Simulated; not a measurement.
**HfGe2As4 monolayer in a perpendicular field**

Aim: how the HfGe2As4 monolayer screens a field along its normal, and what the field does to its bands. A positive field points along +c.

Main program and level: unnamed code; plane-wave DFT, PBE-D3(BJ), built-in PAW, in the first sound run; inputs show where later runs differ.

### Step 1. Starting point

The cell holds 7 atoms: 4 As, 2 Ge and 1 Hf. Its edges and angles: a = 3.730 Å, b = 3.730 Å, c = 50.570 Å, α = 90.0°, β = 90.0°, γ = 120.0°. Vacuum lies along c.

### Step 2. Relaxation

The starting cell is a guess, so the in-plane lattice and the atoms are relaxed first, with the slab cut off from its images along the normal.

input.yaml

```yaml
crystal:
  lattice:
    - [3.73, 0.0, 0.0]
    - [-1.865, 3.2302747561, 0.0]
    - [0.0, 0.0, 50.5703425596]
  atoms:
    - { symbol: As, position: [0.0, 0.0, 0.4033984934] }
    - { symbol: Ge, position: [0.3333333333, 0.6666666667, 0.4204638049] }
    - { symbol: As, position: [0.3333333333, 0.6666666667, 0.4663404963] }
    - { symbol: Hf, position: [0.0, 0.0, 0.5] }
    - { symbol: As, position: [0.3333333333, 0.6666666667, 0.5336595037] }
    - { symbol: Ge, position: [0.3333333333, 0.6666666667, 0.5795361951] }
    - { symbol: As, position: [0.0, 0.0, 0.5966015066] }
  periodic: [true, true, false]
kpoints:
  mp_grid: { grid: [12, 12, 1] }
hamiltonian:
  xc: pbe
  dispersion: d3bj
scf:
  occupations: { method: fermi_dirac, width: 0.05 }
  convergence: { dr2_threshold: 1.0e-09 }
relax:
  f_tol: 0.004
  max_steps: 90
  cell: {}
output:
  write_potential: true
  write_density: true
  volumetric_format: npy
```

Command:

```
dft run input.yaml --threads 4 --pin off --max-ram 6144MiB --backend cpu --events-out ev --progress --plain --runs-dir out
```

Numbers of over 12 decimals in the logs are rounded to 6 here.

Output:

```text
Warning: relax.cell: scf.convergence.dr2_threshold = 1e-9 eV is looser than the 1.79089305052e-10 eV advised for a relaxation that steers and ends on the stress (1e-10 eV for each atom of the cell: 7, times the square of relax.cell.stress_2d_tol = 0.05 N/m over 19.8 Å (the atoms' height at the walk's start and 5 Å past either face), 2.529e-2 GPa, over a crystal's default 0.05). What an SCF threshold leaves in a stress goes as its square root, and in the free energy as the threshold itself, and one threshold admits the most on a small cell: [figures from the program's tests cut] Set scf.convergence.dr2_threshold to 1.79089305052e-10 eV or tighter. [rest of the remark cut]
Engine: dft, x86_64-unknown-linux-gnu
Pseudopotentials: kind: paw
Pseudopotential: As, paw, valence charge 15, recommended cutoff 420 eV (normal), As.paw
Pseudopotential: Ge, paw, valence charge 14, recommended cutoff 420 eV (normal), Ge.paw
Pseudopotential: Hf, paw, valence charge 26, recommended cutoff 420 eV (normal), Hf.paw
Functional definition: PBE
  parameter kappa = 0.804
  parameter beta = 0.066725
  exchange = pbe_x(kappa = kappa, mu = beta*pi^2/3)
  correlation = pbe_c(beta = beta)
Crystal: 7 atoms, lattice volume = 609.318 Å³
Basis set: ecut = 420 eV, 11941 PW (Γ), exchange–correlation on 50×50×720 points (8 copies of the dense FFT grid, shifted against one another)
Bands: 69, of which v1, the nominal top of the filled ones, is band 57 counted from 1 (56 counted from 0)
Symmetry: 12 space group operations
Space group: P-6m2 (ITA 187), of the structure as read, at distance tolerance 8.5e-5 Å
k-points: 19 of 144 (time reversal used)
Non-local potential: As, projectors of the file, l = 0: 2, l = 1: 2, l = 2: 3, l = 3: 1
Non-local potential: Ge, projectors of the file, l = 0: 2, l = 1: 2, l = 2: 3, l = 3: 1
Non-local potential: Hf, projectors of the file, l = 0: 3, l = 1: 2, l = 2: 2, l = 3: 3
PAW form: soft (Blöchl's): semilocal exchange-correlation on the pseudo side does not see the compensation charge
PAW one-centre angular grid: As, 590 points (default); XC on 64 Gauss nodes
PAW one-centre angular grid: Ge, 590 points (default); XC on 64 Gauss nodes
PAW one-centre angular grid: Hf, 590 points (default); XC on 64 Gauss nodes
Initial density: superposition of atomic densities (neutral atoms: chi_scale 0, normalization atom), corrected by the library's trained network
Initial wavefunctions: pseudopotential atomic-orbital guess
Functional: x = pbe(κ = 0.804, μ = 0.219515), c = pbe(β = 0.066725)
SCF iter   1: F=—  HF=-43738.266712 eV  |F-HF|=—  |Δ(HF+E_count)|=         —  Δρ=1.81e-3  dr2=1.10e-1  ethr=1.77e-3  ⟨swp⟩=10.1  Hψ=6346  notcnv=0  defer=35
preconditioner: auto → LDOS  [metal: Δε(μ)=0.050 eV  Ē_g=11.045 eV  σ=0.050 eV  W_gap=0.24  n_scr=98 (ndim 8)  ℏωp=10.2 eV  f_vac=0.736  D(μ)=1.68/eV (n_scr^D=10)  β→1.0]
SCF iter   2: F=—  HF=-43738.264520 eV  |F-HF|=—  |Δ(HF+E_count)|=   2.19e-3  Δρ=1.25e-3  dr2=1.29e-1  ethr=9.68e-5  ⟨swp⟩=3.9  Hψ=3109  notcnv=0  defer=75
SCF iter   3: F=—  HF=-43738.253419 eV  |F-HF|=—  |Δ(HF+E_count)|=   1.11e-2  Δρ=2.78e-4  dr2=5.95e-3  ethr=9.68e-5  ⟨swp⟩=3.2  Hψ=1701  notcnv=0  defer=75
SCF iter   4: F=—  HF=-43738.252903 eV  |F-HF|=—  |Δ(HF+E_count)|=   5.16e-4  Δρ=1.79e-4  dr2=1.27e-3  ethr=5.22e-6  ⟨swp⟩=3.3  Hψ=1974  notcnv=0  defer=75
SCF iter   5: F=—  HF=-43738.252649 eV  |F-HF|=—  |Δ(HF+E_count)|=   2.54e-4  Δρ=4.23e-5  dr2=3.42e-5  ethr=1.11e-6  ⟨swp⟩=3.1  Hψ=1934  notcnv=0  defer=75
SCF iter   6: F=—  HF=-43738.252668 eV  |F-HF|=—  |Δ(HF+E_count)|=   1.85e-5  Δρ=1.52e-5  dr2=2.90e-6  ethr=3.00e-8  ⟨swp⟩=3.3  Hψ=2747  notcnv=0  defer=75
SCF iter   7: F=—  HF=-43738.252691 eV  |F-HF|=—  |Δ(HF+E_count)|=   2.35e-5  Δρ=5.90e-6  dr2=2.21e-7  ethr=2.55e-9  ⟨swp⟩=2.9  Hψ=2710  notcnv=0  defer=75
SCF iter   8: F=—  HF=-43738.252691 eV  |F-HF|=—  |Δ(HF+E_count)|=   1.67e-7  Δρ=2.17e-6  dr2=2.35e-8  ethr=1.94e-10  ⟨swp⟩=3.3  Hψ=2827  notcnv=0  defer=75
SCF iter   9: F=—  HF=-43738.252691 eV  |F-HF|=—  |Δ(HF+E_count)|=   1.83e-8  Δρ=7.31e-7  dr2=4.91e-9  ethr=2.06e-11  ⟨swp⟩=3.2  Hψ=2804  notcnv=0  defer=75
SCF iter  10: F=-43738.252691 eV  HF=-43738.252691 eV  |F-HF|=5.84e-9  |Δ(HF+E_count)|=   5.25e-9  Δρ=2.83e-7  dr2=4.87e-10  ethr=1.00e-12  ⟨swp⟩=9.3  Hψ=9993  notcnv=0
SCF 1 converged in 10 iterations: F = -43738.252691 eV  dr2 = 4.87e-10
  greatest PAW one-centre occupation: 0.999 electrons in one spin orbital (limit 2), on the As atom at site 6 (counted from 0), in its partial waves of l = 2
relax step   1: F+E_penalty+E_count = -43738.25269150 eV  Δ(F+E_penalty+E_count) = +0.000e0 eV  max|allowed force component| = 2.792e0 eV/Å  Δτ_max = 0.0000 Å  P = +7.623 N/m  Ω = 609.318 Å³  fix = [c, alpha, beta]  reactions: c +0.000 N/m  (10 SCF iters, accepted)
Crystal: 7 atoms, lattice volume = 609.649 Å³
Initial density: handed on by an earlier stage of this run
Initial wavefunctions: those handed on with the density
iter 1 solved again at ethr=4.03e-4 eV; its pass at ethr=3.10e-3 eV (dr2=4.59e-1 eV) is discarded
SCF iter   1: F=—  HF=-43739.404319 eV  |F-HF|=—  |Δ(HF+E_count)|=         —  Δρ=6.69e-3  dr2=4.61e-1  ethr=4.03e-4  ⟨swp⟩=5.0  Hψ=6563  notcnv=0  defer=2
preconditioner: auto → LDOS  [metal: Δε(μ)=0.035 eV  Ē_g=10.884 eV  σ=0.050 eV  W_gap=0.17  n_scr=98 (ndim 8)  ℏωp=10.2 eV  f_vac=0.731  D(μ)=1.41/eV (n_scr^D=10)  β→1.0]
SCF iter   2: F=—  HF=-43739.383059 eV  |F-HF|=—  |Δ(HF+E_count)|=   2.13e-2  Δρ=4.10e-3  dr2=3.45e-1  ethr=4.03e-4  ⟨swp⟩=5.7  Hψ=3550  notcnv=0  defer=13
SCF iter   3: F=—  HF=-43739.300574 eV  |F-HF|=—  |Δ(HF+E_count)|=   8.25e-2  Δρ=8.37e-4  dr2=1.22e-2  ethr=3.03e-4  ⟨swp⟩=4.2  Hψ=2421  notcnv=0  defer=82
SCF iter   4: F=—  HF=-43739.299209 eV  |F-HF|=—  |Δ(HF+E_count)|=   1.36e-3  Δρ=3.14e-4  dr2=3.81e-3  ethr=1.07e-5  ⟨swp⟩=3.5  Hψ=2308  notcnv=0  defer=82
SCF iter   5: F=—  HF=-43739.298693 eV  |F-HF|=—  |Δ(HF+E_count)|=   5.16e-4  Δρ=1.34e-4  dr2=2.89e-4  ethr=3.34e-6  ⟨swp⟩=3.0  Hψ=1747  notcnv=0  defer=82
SCF iter   6: F=—  HF=-43739.298720 eV  |F-HF|=—  |Δ(HF+E_count)|=   2.63e-5  Δρ=5.13e-5  dr2=1.40e-5  ethr=2.54e-7  ⟨swp⟩=3.4  Hψ=2350  notcnv=0  defer=82
SCF iter   7: F=—  HF=-43739.298764 eV  |F-HF|=—  |Δ(HF+E_count)|=   4.46e-5  Δρ=2.05e-5  dr2=3.10e-6  ethr=1.23e-8  ⟨swp⟩=3.1  Hψ=2720  notcnv=0  defer=82
SCF iter   8: F=—  HF=-43739.298795 eV  |F-HF|=—  |Δ(HF+E_count)|=   3.02e-5  Δρ=8.06e-6  dr2=3.09e-7  ethr=2.72e-9  ⟨swp⟩=3.0  Hψ=2911  notcnv=0  defer=84
[...]
SCF 3 converged in 10 iterations: F = -43739.411697 eV  dr2 = 4.19e-10
relax step   3: F+E_penalty+E_count = -43739.41169675 eV  Δ(F+E_penalty+E_count) = -1.129e-1 eV  max|allowed force component| = 1.018e-1 eV/Å  Δτ_max = 0.0598 Å  P = +1.660 N/m  Ω = 626.433 Å³  energy of the carried Pulay correction = -7.993e-4 eV  fix = [c, alpha, beta]  reactions: c +0.000 N/m  (10 SCF iters, accepted)
[...]
relax step   4: F+E_penalty+E_count = -43739.42334833 eV  Δ(F+E_penalty+E_count) = -1.165e-2 eV  max|allowed force component| = 5.320e-2 eV/Å  Δτ_max = 0.0264 Å  P = -0.009 N/m  Ω = 639.047 Å³  energy of the carried Pulay correction = -1.374e-3 eV  fix = [c, alpha, beta]  reactions: c -0.000 N/m  (9 SCF iters, accepted)
[...]
relax step   5: F+E_penalty+E_count = -43739.42389965 eV  Δ(F+E_penalty+E_count) = -5.513e-4 eV  max|allowed force component| = 7.199e-3 eV/Å  Δτ_max = 0.0130 Å  P = -0.007 N/m  Ω = 637.986 Å³  energy of the carried Pulay correction = -1.326e-3 eV  fix = [c, alpha, beta]  reactions: c -0.000 N/m  (8 SCF iters, accepted)
[...]
relax step   6: F+E_penalty+E_count = -43739.42390194 eV  Δ(F+E_penalty+E_count) = -2.287e-6 eV  max|allowed force component| = 1.960e-3 eV/Å  Δτ_max = 0.0007 Å  P = +0.003 N/m  Ω = 638.050 Å³  energy of the carried Pulay correction = -1.329e-3 eV  fix = [c, alpha, beta]  reactions: c +0.000 N/m  (5 SCF iters, accepted)
Basis set: ecut = 420 eV, 12481 PW (Γ), exchange–correlation on 54×54×720 points (8 copies of the dense FFT grid, shifted against one another)
Initial wavefunctions: pseudopotential atomic-orbital guess (no wavefunctions were taken with the density)
iter 1 solved again at ethr=4.49e-7 eV; its pass at ethr=3.10e-3 eV (dr2=5.12e-4 eV) is discarded
SCF iter   1: F=—  HF=-43739.397410 eV  |F-HF|=—  |Δ(HF+E_count)|=         —  Δρ=3.79e-4  dr2=2.94e-5  ethr=4.49e-7  ⟨swp⟩=6.5  Hψ=11345  notcnv=0
preconditioner: auto → LDOS  [metal: Δε(μ)=0.102 eV  Ē_g=10.684 eV  σ=0.050 eV  W_gap=0.47  n_scr=110 (ndim 8)  ℏωp=10.0 eV  f_vac=0.730  D(μ)=1.05/eV (n_scr^D=8)  β→1.0]
SCF iter   2: F=—  HF=-43739.425355 eV  |F-HF|=—  |Δ(HF+E_count)|=   2.79e-2  Δρ=2.57e-5  dr2=5.43e-5  ethr=2.57e-8  ⟨swp⟩=4.3  Hψ=3685  notcnv=0  defer=9
SCF iter   3: F=—  HF=-43739.425346 eV  |F-HF|=—  |Δ(HF+E_count)|=   8.44e-6  Δρ=2.77e-5  dr2=3.36e-5  ethr=2.57e-8  ⟨swp⟩=3.9  Hψ=2848  notcnv=0  defer=11
SCF iter   4: F=—  HF=-43739.425308 eV  |F-HF|=—  |Δ(HF+E_count)|=   3.80e-5  Δρ=8.33e-6  dr2=1.03e-6  ethr=2.57e-8  ⟨swp⟩=2.4  Hψ=1615  notcnv=0  defer=11
SCF iter   5: F=—  HF=-43739.425361 eV  |F-HF|=—  |Δ(HF+E_count)|=   5.26e-5  Δρ=5.18e-6  dr2=4.85e-7  ethr=9.05e-10  ⟨swp⟩=3.3  Hψ=2840  notcnv=0  defer=11
SCF iter   6: F=—  HF=-43739.425365 eV  |F-HF|=—  |Δ(HF+E_count)|=   4.43e-6  Δρ=8.79e-7  dr2=1.41e-8  ethr=4.26e-10  ⟨swp⟩=2.9  Hψ=2679  notcnv=0  defer=12
SCF iter   7: F=—  HF=-43739.425365 eV  |F-HF|=—  |Δ(HF+E_count)|=   2.10e-9  Δρ=2.98e-7  dr2=1.50e-9  ethr=1.23e-11  ⟨swp⟩=3.2  Hψ=2747  notcnv=0  defer=12
SCF iter   8: F=-43739.425365 eV  HF=-43739.425365 eV  |F-HF|=1.94e-8  |Δ(HF+E_count)|=   1.88e-8  Δρ=7.76e-8  dr2=3.28e-11  ethr=1.00e-12  ⟨swp⟩=18.4  Hψ=10718  notcnv=0
SCF 7 converged in 8 iterations: F = -43739.425365 eV  dr2 = 3.28e-11
relax step   7: F+E_penalty+E_count = -43739.42536541 eV  Δ(F+E_penalty+E_count) = -1.463e-3 eV  max|allowed force component| = 1.800e-3 eV/Å  Δτ_max = 0.0000 Å  P = +0.012 N/m  Ω = 638.050 Å³  fix = [c, alpha, beta]  reactions: c +0.000 N/m  stress off target by 1.20e-2 N/m on what of the cell is left free  SCF on the basis re-selected at this cell (its energy is not comparable with the rows above)  (8 SCF iters)
basis re-selected at this cell: Δ(F+E_penalty+E_count) = -1.463e-3 eV, ΔP = +0.009 N/m vs the last step (what re-selecting the basis moved, of the pressure what is left beyond the Pulay correction that the steps carried, after the strain that the cell walked since its last selection, with what the two solves' SCF thresholds leave and, on support functions, any second-order correction that the steps lacked; it is no measure of the basis error at this ecutwfc). The dense FFT grid was sized anew with the basis: this SCF ran on 27×27×360 points, the steps before it on 25×25×360, so part of this shift can come from that change (see relax.cell in the input reference). [rest of the remark cut]
WARN: The output density's exchange-correlation potential varies sharply where the density is thin. Do not read a vacuum level from v_tot or v_xc, or from such a field of the output density. On a cell that repeats whose density bears no net charge and no dipole along the vacuum's axis use v_es (v_loc + v_h of the components); under efield.dipole_correction with no amplitude use v_es + v_field, which holds any externa [...]
SCF converged after 8 iterations
Free energy (F): -43739.425365 eV
Harris-Foulkes:  -43739.425365 eV  (|F-HF|=1.94e-8)
Internal energy: -43739.416791 eV  (E = F + TS)
E sigma→0 (E₀):  -43739.421078 eV
Entropy (-TS):   -0.008574 eV (-1.225 meV/atom)
Fermi energy:    -4.977880 eV
--- Per-component energies (eV) ---
  E_band       = -3095.479033
  E_kinetic    = 1057.413451
  E_local      = -834016.680384  (includes V_loc(G=0)·N_el)
  E_nonlocal   = -3089.831259
  E_hartree    = 415968.557708
  E_xc         = -767.238137
  E_vxc        = -711.271649  (∫ρ·V_xc dr)
  E_paw        = -18307.034825  (= ΣΔE_a)
  E_vpaw       = 1727.774726  (= ΣTr[D̂ρ^β])
  E_aug_tail   = 0.000611  (compensation charges beyond the density's cutoff)
  E_ewald      = 395417.549919
  E_disp       = -2.153875  (pairwise vdW)
  E_smearing   = -0.008574  (= −TS)
  E_closure    = 0.000000  (closes the sum)
  Σ components = -43739.425365   (vs F -43739.425365, Δ=0.00e0)
--- Forces (eV/Å), atoms counted from 1 ---
  atom   1  As    -0.00000000     0.00000000    -0.00022579
  atom   2  Ge    -0.00000000     0.00000000     0.00180010
  atom   3  As    -0.00000000     0.00000000    -0.00165062
  atom   4  Hf    -0.00000000     0.00000000    -0.00000000
  atom   5  As    -0.00000000     0.00000000     0.00165062
  atom   6  Ge    -0.00000000     0.00000000    -0.00180010
  atom   7  As     0.00000000     0.00000000     0.00022579
  max |Σ_I F_I| component: 1.03e-16 eV/Å
--- 2D stress c σ (N/m, compression-positive) ---
        0.011971       0.000000       0.000000
       -0.000000       0.011971       0.000000
        0.000000       0.000000       0.000000
  P = ½ c Tr σ = 0.0120 N/m
--- Band table (eV; the first three rows and the last of 19) ---
  k-point 0: bands = [... 53 lower, -5.5878, -5.5878, -4.8974, -4.8974, -4.3403, -3.8430, -3.2464, -1.8626, ... 8 higher]
  k-point 1: bands = [... 53 lower, -5.7257, -5.7005, -5.0987, -5.0251, -4.0559, -3.1866, -2.9563, -1.9679, ... 8 higher]
  k-point 2: bands = [... 53 lower, -5.9085, -5.8517, -5.5401, -5.3311, -4.1071, -2.9385, -2.9337, -1.9495, ... 8 higher]
  k-point 18: bands = [... 53 lower, -7.5139, -7.2154, -6.4566, -5.6080, -3.6031, -3.5340, -2.6717, -2.3637, ... 8 higher]
  the weakly bound empty levels are not read free of the cell's end (no_gap_told)
--- Relaxed structure (6 steps of the walk, 6 accepted, 1 SCFs on fresh bases) ---
  F+E_penalty+E_count = -43739.42536541 eV   max|allowed force component| = 1.800e-3 eV/Å   (the final SCF, on the basis selected at the relaxed cell)
  cell:  # Å, volume = 638.0502 Å³
    - [3.816930, 0, 0]
    - [-1.908465, 3.305558, 0]
    - [0, 0, 50.5703425596]
  atoms:
    - { symbol: As, position: [1.1537266381163897e-17, -5.135725556199064e-17, 0.399557] }
    - { symbol: Ge, position: [0.333333, 0.666667, 0.421813] }
    - { symbol: As, position: [0.333333, 0.666667, 0.469741] }
    - { symbol: Hf, position: [1.0573552618554981e-17, -5.135725556199064e-17, 0.5] }
    - { symbol: As, position: [0.333333, 0.666667, 0.530259] }
    - { symbol: Ge, position: [0.333333, 0.666667, 0.578187] }
    - { symbol: As, position: [9.609838855946064e-18, -5.135725556199064e-17, 0.600443] }
```

The job ended after 1.9 min (4 threads of Intel Xeon Platinum 8488C (Sapphire Rapids), shared host; peak memory 1.7 GiB).

Step by step:

| step | energy less that of the first step (eV) | largest force component (eV/Å) | volume (Å³) |
| --- | --- | --- | --- |
| 1 | 0.0000 | 2.7918 | 609.32 |
| 2 | -1.0461 | 0.5779 | 609.65 |
| 3 | -1.1590 | 0.1018 | 626.43 |
| 4 | -1.1707 | 0.0532 | 639.05 |
| 5 | -1.1712 | 0.0072 | 637.99 |
| 6 | -1.1712 | 0.0020 | 638.05 |
| 7* | -1.1727 | 0.0018 | 638.05 |

Relaxation steps marked * repeat the geometry before them on a plane-wave basis chosen anew for their cell, so energy and pressure can jump there.

Forces are held to the 12 operations that the run works with; a distortion that breaks them can't arise in this run.

```csv
cell as run,before,after,change
a (Å),3.730,3.817,+2.3 %
b (Å),3.730,3.817,+2.3 %
```

The atoms that moved most (Å, along periodic axes as changes of fractional coordinates times the final cell, across vacuum about the mean position):

| atom | dx | dy | dz | length |
| --- | --- | --- | --- | --- |
| As1 | 0.000 | 0.000 | -0.194 | 0.194 |
| As7 | 0.000 | 0.000 | 0.194 | 0.194 |
| As3 | 0.000 | 0.000 | 0.172 | 0.172 |
| As5 | 0.000 | 0.000 | -0.172 | 0.172 |
| Ge6 | 0.000 | 0.000 | -0.068 | 0.068 |
| Ge2 | 0.000 | 0.000 | 0.068 | 0.068 |

Numbers from this step:

```
energy at zero smearing : -43739.4211 eV
```

The lattice constant a goes from 3.730 to 3.817 Å.

(Continued in part 2 of 4.)

[Logs are printed without paths, hosts, clocks, repeated set-up lines and the standing remarks that a program may print on its own settings, such as how far it seeks lower states.]

[Hosts, paths, dates, database ids (printed as entryN), source tags and the programs' standing remarks are cut or masked in the printed files.]

[Maps of the electrostatic potential energy from the program leave out the sawtooth potential of an applied field or a dipole correction, so their vacuum need not be flat; planar profiles and work functions include it.]
